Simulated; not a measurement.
# Simulated STM of Rh(110)-(1x2) missing row, part 3 of 3

Wanted: filled- and empty-state images of Rh(110)-(1x2) missing row.

Plane-wave DFT, PBE, built-in PAW (the session's first sound run).

So far, work function, upper face (eV): step 2 (relaxation) 4.79; step 3 (band densities for the images) 4.80.

## 4. Varying the input

Level of this step: plane-wave DFT, PBE, built-in PAW; Tersoff-Hamann images.

A run with a changed input: it repeats the earlier run that gave the images with kpoints.mp_grid.grid from [8, 22, 1] to [2, 6, 1]; its output block differs too.

input.yaml reads:

```yaml
crystal:
  lattice:
    - [7.6, 0.0, 0.0]
    - [0.0, 2.6870057685, 0.0]
    - [0.0, 0.0, 22.374011537]
  atoms:
    - { symbol: Rh, position: [0.0, 0.0, 0.3799050513] }
    - { symbol: Rh, position: [0.5, 0.0, 0.3799050513] }
    - { symbol: Rh, position: [0.25, 0.5, 0.4399525256] }
    - { symbol: Rh, position: [0.75, 0.5, 0.4399525256] }
    - { symbol: Rh, position: [0.0, 0.0, 0.4980844145] }
    - { symbol: Rh, position: [0.5, 0.0, 0.5005636318] }
    - { symbol: Rh, position: [0.2523795998, 0.5, 0.5603307483] }
    - { symbol: Rh, position: [0.7476204002, 0.5, 0.5603307483] }
    - { symbol: Rh, position: [0.0, 0.0, 0.6140192087] }
kpoints:
  mp_grid: { grid: [2, 6, 1] }
hamiltonian:
  xc: pbe
scf:
  occupations: { method: fermi_dirac, width: 0.05 }
  convergence: { dr2_threshold: 1.0e-09 }
  n_extra_bands: 20
efield:
  axis: 3
  dipole_correction: true
  ramp_position: 0.97
  ramp_width: 0.06
output:
  band_densities: [{ e_range: [-0.4, 0] }, { e_range: [0, 0.4] }]
  write_potential: true
  write_density: true
  volumetric_format: npy
```

Command:

```sh
dft run input.yaml --threads 4 --pin off --max-ram 6144MiB --backend cpu --events-out ev --progress --plain --runs-dir out
```

Numbers of over 12 decimals in the logs are rounded to 6 here.

Log:

```text
[...]
Crystal: 9 atoms, lattice volume = 456.905 Å³
Basis set: ecut = 420 eV, 9003 PW (Γ)
Bands: 97, of which v1, the nominal top of the filled ones, is band 77 counted from 1 (76 counted from 0)
Symmetry: 4 space group operations
[...]
k-points: 8 of 12
[...]
SCF iter   1: F=—  HF=-57619.529026 eV  |F-HF|=—  |Δ(HF+E_count)|=         —  Δρ=9.48e-3  dr2=1.61e0  ethr=1.77e-3  p=-0.035 e·Å  D=-1.39e-2 V/Å  ΔV_dip=0.31 eV  dr2_dipole=3.49e-1  V_vac-E_F(+/−)=4.73/4.42 eV  ⟨swp⟩=9.6  Hψ=3550  notcnv=0  defer=24
[...]
SCF iter  13: F=-57619.506767 eV  HF=-57619.506767 eV  |F-HF|=2.56e-9  |Δ(HF+E_count)|=   6.26e-9  Δρ=2.15e-7  dr2=4.03e-10  ethr=1.00e-12  p=-0.026 e·Å  D=-1.01e-2 V/Å  ΔV_dip=0.23 eV  dr2_dipole=1.05e-12  V_vac-E_F(+/−)=4.83/4.60 eV  ⟨swp⟩=22.8  Hψ=2726  notcnv=0
SCF 1 converged in 13 iterations: F = -57619.506767 eV  dr2 = 4.03e-10
[...]
SCF converged after 13 iterations
Free energy (F): -57619.506767 eV
[...]
Internal energy: -57619.326998 eV  (E = F + TS)
E sigma→0 (E₀):  -57619.416882 eV
Entropy (-TS):   -0.179769 eV (-19.974 meV/atom)
Fermi energy:    2.594693 eV
Dipole field:    D = -0.010105 V/Å  (p = -0.025516 e·Å, saw-weighted, corrected)
Work function:   Φ+ = 4.8280 eV   Φ− = 4.6019 eV
[...]
--- Band table (eV; the first three rows and the last of 8) ---
  k-point 0: bands = [... 73 lower, 2.1219, 2.3953, 2.4624, 2.6397, 2.6426, 2.7136, 2.8120, 3.0101, ... 16 higher]
  k-point 1: bands = [... 73 lower, 1.9914, 2.0499, 2.1454, 2.2543, 2.3954, 2.5212, 2.5941, 2.7572, ... 16 higher]
  k-point 2: bands = [... 73 lower, 2.3830, 2.4660, 2.5219, 2.6110, 2.6401, 2.8453, 2.9633, 3.0226, ... 16 higher]
  k-point 7: bands = [... 73 lower, 2.6442, 2.7438, 2.8272, 3.2365, 3.3558, 3.3947, 3.4521, 3.5284, ... 16 higher]
--- Band densities, each state counted as filled ---
  window                                       electrons  max residual (eV)  cut levels
  e_range: [-0.4, 0]                            7.833333             3.4e-6           0
  e_range: [0, 0.4]                             6.500000             2.3e-5           0
```

The job ended after 15 s (4 threads of Arm Neoverse V1, shared host; peak memory 1.2 GiB).

```tsv
quantity	this run	earlier run	difference
work function, upper face (eV)	4.828	4.796	0.032
work function, lower face (eV)	4.602	4.574	0.028
dipole along the normal (e·Å)	-0.02552	-0.02505	-4.6e-4
decay constant at -0.4 V (Å⁻¹)	1.232	1.208	0.023
corrugation at -0.4 V, setpoint from 3.5 Å (Å)	1.148	1.216	-0.068
decay constant at +0.4 V (Å⁻¹)	1.216	1.208	0.0071
corrugation at +0.4 V, setpoint from 3.5 Å (Å)	1.852	1.545	0.31
```

What moves beyond 0.01 in its unit (for the dipole 0.5 % and 5e-5 e·Å, for corrugations under 0.1 Å a tenth of their size): corrugation at +0.4 V, setpoint from 3.5 Å (+0.307 Å), corrugation at -0.4 V, setpoint from 3.5 Å (-0.0682 Å), dipole along the normal (-0.000462 e·Å), work function, upper face (+0.032 eV) and work function, lower face (+0.0279 eV), among others.

The change shows in the results, which are not taken further.

## 5. A changed input: efield.ramp_width = 0.04

Another changed input: it repeats the earlier run that gave the images with efield.ramp_width from 0.06 to 0.04; its output block differs too.

input.yaml, as its differences from that of step 4:

```diff
@@ -16,3 +16,3 @@
 kpoints:
-  mp_grid: { grid: [2, 6, 1] }
+  mp_grid: { grid: [8, 22, 1] }
 hamiltonian:
@@ -27,3 +27,3 @@
   ramp_position: 0.97
-  ramp_width: 0.06
+  ramp_width: 0.04
 output:
```

Log:

```text
[...]
Crystal: 9 atoms, lattice volume = 456.905 Å³
Basis set: ecut = 420 eV, 9003 PW (Γ)
Bands: 97, of which v1, the nominal top of the filled ones, is band 77 counted from 1 (76 counted from 0)
Symmetry: 4 space group operations
[...]
k-points: 60 of 176
[...]
SCF iter   1: F=—  HF=-57619.645409 eV  |F-HF|=—  |Δ(HF+E_count)|=         —  Δρ=9.60e-3  dr2=1.40e0  ethr=1.77e-3  p=-0.035 e·Å  D=-1.40e-2 V/Å  ΔV_dip=0.31 eV  dr2_dipole=2.76e-1  V_vac-E_F(+/−)=4.71/4.40 eV  ⟨swp⟩=8.9  Hψ=26830  notcnv=0  defer=166
[...]
SCF iter  12: F=-57619.619413 eV  HF=-57619.619413 eV  |F-HF|=4.80e-10  |Δ(HF+E_count)|=   3.27e-9  Δρ=1.40e-7  dr2=1.69e-10  ethr=1.00e-12  p=-0.025 e·Å  D=-9.93e-3 V/Å  ΔV_dip=0.22 eV  dr2_dipole=1.23e-11  V_vac-E_F(+/−)=4.80/4.57 eV  ⟨swp⟩=17.8  Hψ=18905  notcnv=0
SCF 1 converged in 12 iterations: F = -57619.619413 eV  dr2 = 1.69e-10
[...]
SCF converged after 12 iterations
Free energy (F): -57619.619413 eV
[...]
Internal energy: -57619.467011 eV  (E = F + TS)
E sigma→0 (E₀):  -57619.543212 eV
Entropy (-TS):   -0.152402 eV (-16.934 meV/atom)
Fermi energy:    2.627558 eV
Dipole field:    D = -0.009923 V/Å  (p = -0.025056 e·Å, saw-weighted, corrected)
Work function:   Φ+ = 4.7960 eV   Φ− = 4.5740 eV
[...]
--- Band table (eV; the first three rows and the last of 60) ---
  k-point 0: bands = [... 73 lower, 2.1375, 2.4123, 2.4680, 2.6541, 2.6554, 2.7335, 2.8174, 3.0146, ... 16 higher]
  k-point 1: bands = [... 73 lower, 2.2469, 2.4405, 2.4580, 2.5085, 2.5986, 2.7619, 2.8194, 2.9150, ... 16 higher]
  k-point 2: bands = [... 73 lower, 2.2205, 2.2437, 2.3770, 2.4157, 2.4243, 2.6633, 2.7498, 2.8251, ... 16 higher]
  k-point 59: bands = [... 73 lower, 2.6511, 2.7606, 2.8314, 3.2432, 3.3448, 3.3897, 3.4657, 3.5381, ... 16 higher]
--- Band densities, each state counted as filled ---
  window                                       electrons  max residual (eV)  cut levels
  e_range: [-0.4, 0]                            7.545455             4.4e-6           0
  e_range: [0, 0.4]                             6.772727             3.1e-5           0
```

Elapsed: 2.1 min, on 4 threads; peak memory 2.9 GiB.

Numbers from this step:

```
dipole along the normal : -0.02506 e·Å
```

Tip height over the top atom over a1 and a2. Constant current at the density 2.353e-05 e/Å^3, sample bias -0.4 V.

Values in Å, 12 rows by 16 columns, each cell a mean:
```
3.84 3.80 3.70 3.54 3.33 3.09 2.85 2.68 2.64 2.74 2.95 3.18 3.42 3.62 3.75 3.82
3.84 3.80 3.70 3.53 3.32 3.09 2.85 2.69 2.65 2.74 2.95 3.18 3.41 3.61 3.74 3.82
3.84 3.79 3.70 3.53 3.32 3.09 2.85 2.69 2.65 2.75 2.95 3.18 3.41 3.61 3.74 3.82
3.83 3.79 3.69 3.52 3.32 3.09 2.85 2.70 2.66 2.75 2.95 3.18 3.40 3.61 3.74 3.81
3.83 3.79 3.69 3.52 3.31 3.08 2.85 2.70 2.66 2.75 2.95 3.17 3.40 3.60 3.73 3.81
3.83 3.79 3.69 3.52 3.31 3.08 2.86 2.70 2.66 2.75 2.95 3.17 3.40 3.60 3.73 3.81
3.83 3.79 3.69 3.52 3.31 3.08 2.85 2.70 2.66 2.75 2.95 3.17 3.40 3.60 3.73 3.81
3.83 3.79 3.69 3.52 3.31 3.08 2.85 2.70 2.66 2.75 2.95 3.17 3.40 3.60 3.73 3.81
3.83 3.79 3.70 3.53 3.32 3.09 2.85 2.69 2.65 2.75 2.95 3.18 3.41 3.61 3.74 3.82
3.84 3.79 3.70 3.53 3.32 3.09 2.85 2.69 2.65 2.74 2.95 3.18 3.41 3.61 3.74 3.82
3.84 3.80 3.70 3.54 3.33 3.09 2.85 2.68 2.64 2.74 2.95 3.18 3.42 3.62 3.74 3.82
3.84 3.80 3.70 3.54 3.33 3.09 2.85 2.68 2.64 2.74 2.95 3.19 3.42 3.62 3.75 3.82
```
Columns: a1 from 0 to 0.963; rows upwards: a2 from 0 to 0.944.

Tip height over the top atom over a1 and a2. Constant current at the density 1.513e-05 e/Å^3, sample bias +0.4 V.

Values in Å, 12 rows by 16 columns, each cell a mean:
```
3.88 3.83 3.73 3.55 3.30 2.99 2.64 2.42 2.36 2.49 2.78 3.11 3.41 3.64 3.78 3.86
3.87 3.83 3.73 3.54 3.29 2.98 2.65 2.43 2.38 2.50 2.78 3.11 3.40 3.63 3.77 3.85
3.86 3.82 3.72 3.53 3.28 2.98 2.65 2.45 2.40 2.51 2.78 3.10 3.39 3.62 3.76 3.84
3.85 3.81 3.70 3.52 3.27 2.97 2.66 2.46 2.42 2.53 2.78 3.09 3.38 3.61 3.75 3.83
3.84 3.80 3.69 3.51 3.26 2.96 2.66 2.48 2.43 2.54 2.78 3.08 3.37 3.60 3.74 3.82
3.84 3.79 3.69 3.50 3.25 2.96 2.67 2.48 2.44 2.54 2.78 3.08 3.36 3.60 3.74 3.82
3.84 3.79 3.69 3.51 3.26 2.96 2.66 2.48 2.44 2.54 2.78 3.08 3.37 3.60 3.74 3.82
3.85 3.80 3.70 3.52 3.26 2.97 2.66 2.47 2.42 2.53 2.78 3.08 3.37 3.61 3.75 3.83
3.86 3.81 3.71 3.53 3.28 2.97 2.66 2.45 2.40 2.52 2.78 3.10 3.39 3.62 3.76 3.84
3.87 3.82 3.72 3.54 3.29 2.98 2.65 2.44 2.38 2.51 2.78 3.10 3.40 3.63 3.77 3.85
3.88 3.83 3.73 3.55 3.30 2.99 2.64 2.42 2.36 2.49 2.78 3.11 3.41 3.64 3.78 3.86
3.88 3.83 3.74 3.55 3.30 2.99 2.64 2.41 2.36 2.49 2.78 3.12 3.41 3.64 3.78 3.86
```
Columns: a1 from 0 to 0.963; rows upwards: a2 from 0 to 0.944.

```tsv
quantity	this run	earlier run	difference
work function, upper face (eV)	4.796	4.796	7.0e-6
work function, lower face (eV)	4.574	4.574	-7.8e-6
dipole along the normal (e·Å)	-0.02506	-0.02505	-1.5e-6
decay constant at -0.4 V (Å⁻¹)	1.208	1.208	1.0e-6
corrugation at -0.4 V, setpoint from 3.5 Å (Å)	1.216	1.216	-2.5e-7
decay constant at +0.4 V (Å⁻¹)	1.208	1.208	-2.7e-6
corrugation at +0.4 V, setpoint from 3.5 Å (Å)	1.545	1.545	6.9e-7
```

Nothing in the table moves by 0.01 in its unit (for the dipole 0.5 % and 5e-5 e·Å).

## 6. Summary of results

- work function: 4.80 eV
- filled states, sample bias -0.05 V, setpoint the mean density at 3.5 Å: corrugation 1.6 Å, highest over Rh
- filled states, sample bias -0.4 V, setpoint the mean density at 3.5 Å: corrugation 1.2 Å, highest over Rh
- filled states, sample bias -1.2 V, setpoint the mean density at 3.5 Å: corrugation 1.2 Å, highest over Rh
- empty states, sample bias +0.05 V, setpoint the mean density at 3.5 Å: corrugation 1.5 Å, highest over Rh
- empty states, sample bias +0.4 V, setpoint the mean density at 3.5 Å: corrugation 1.5 Å, highest over Rh
- empty states, sample bias +1.2 V, setpoint the mean density at 3.5 Å: corrugation 1.5 Å, highest over Rh

**Reading.** The bright spots lie over Rh in the filled states and over Rh in the empty states, with corrugations from 1.2 to 1.6 Å. Between 3 and 5 Å the density falls as exp(−2κz) with κ from 1.07 to 1.25 Å⁻¹, so the current drops by a factor of 8.4 to 12 per ångström. Windows of 0.1 eV or less hold few states of the mesh, so their images are sensitive to sampling. The Tersoff-Hamann model takes an s-wave tip and leaves out forces between tip and sample. The in-plane cell was held at the value typed in, not relaxed. Spin-orbit coupling is left out, which matters for the bands of elements this heavy.

[Logs are printed without paths, hosts, clocks, repeated set-up lines and the standing remarks that a program may print on its own settings, such as how far it seeks lower states.]

[Hosts, paths, dates, database ids (printed as entryN), source tags and the programs' standing remarks are cut or masked in the printed files.]
